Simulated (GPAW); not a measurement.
## 1T-MnSeTe monolayer: dipole along the normal against field, fitted and tested on a withheld row

System: 1T-MnSeTe monolayer, 1 Te, 1 Mn and 1 Se in the cell. Cell as run: a = 3.626, b = 3.626, c = 18.988 Å, angles 90.0, 90.0, 120.0°, 3 atoms. From the study “Screening of a field by 1T-MnSeTe monolayer”.

Method: GPAW, PAW setups; layer in a repeated cell with vacuum, relaxation of atoms and in-plane cell; induced dipole against applied field (GPAW 26.7.0). Settings shared by all rows: cutoff 400 eV. The relaxation of atoms and cell ran in a fully periodic cell without the dipole layer, so the atoms of this polar layer felt a small spurious field. One magnetic start was tried; another order may lie lower. The layer's cell and atoms come from the relaxation; spin-orbit coupling and temperature are left out.

Results; the value marked ? is withheld:

| field (V/Å) | dipole along the normal (e·Å) |
| --- | --- |
| -0.2 | -0.1068 |
| -0.1 | -0.0721 |
| -0.05 | -0.0548 |
| 0 | -0.0376 |
| 0.05 | -0.0201 |
| 0.1 | ? |
| 0.2 | 0.0320 |
| 0.3 | 0.0667 |

What dipole along the normal should the row at field = 0.1 V/Å hold? Fit a suitable law to the other rows.

**Law.** In a weak field the induced dipole is proportional to the field, so the points should lie on a straight line whose intercept is the permanent dipole. In symbols, p = c0 + c1 F, with dipole along the normal in e·Å.

**Fit.** Least squares on 7 rows: the means are 0.0285714 for F and -0.0275286 for the value; the sums about the means are Sxx = 0.179286 and Sxy = 0.0622207. So c1 = Sxy/Sxx = 0.347048 and c0 = -0.0275286 − c1 × 0.0285714 = -0.037444.

| field (V/Å) | computed | fit | computed − fit |
| --- | --- | --- | --- |
| -0.2 | -0.1068 | -0.10685 | 0.00005 |
| -0.1 | -0.0721 | -0.07215 | 0.00005 |
| -0.05 | -0.0548 | -0.05480 | 0.00000 |
| 0 | -0.0376 | -0.03744 | -0.00016 |
| 0.05 | -0.0201 | -0.02009 | -0.00001 |
| 0.2 | 0.0320 | 0.03197 | 0.00003 |
| 0.3 | 0.0667 | 0.06667 | 0.00003 |

The slope, 0.347 e Å²/V, is the response of the cell; times 14.40 eV Å it is a polarisability volume α of 5 Å³. Over the cell's area of 11.39 Å², 4πα/A = 5.51 Å, which in a slab model is d (1 − 1/ε).

**Prediction.** At field = 0.1 V/Å the law predicts -0.00274 e·Å. The computed value is -0.0028 e·Å, within one unit of its last digit of the prediction. The row lies between fitted rows, so this is an interpolation. The miss is of the size of the rounding of the printed values.

Wall times in the study that this comes from, which may hold more runs than are used here (GPAW, whole script, PBE, spin-polarised, MnTeSe, 3 atoms, k-mesh 9×9, cutoff 400 eV): 8 runs, 71 s to 4.6 min each, on 1 thread of Arm Neoverse V1, shared host.

[Hosts, paths, dates, database ids (printed as entryN), source tags and the programs' standing remarks are cut or masked in the printed files.]
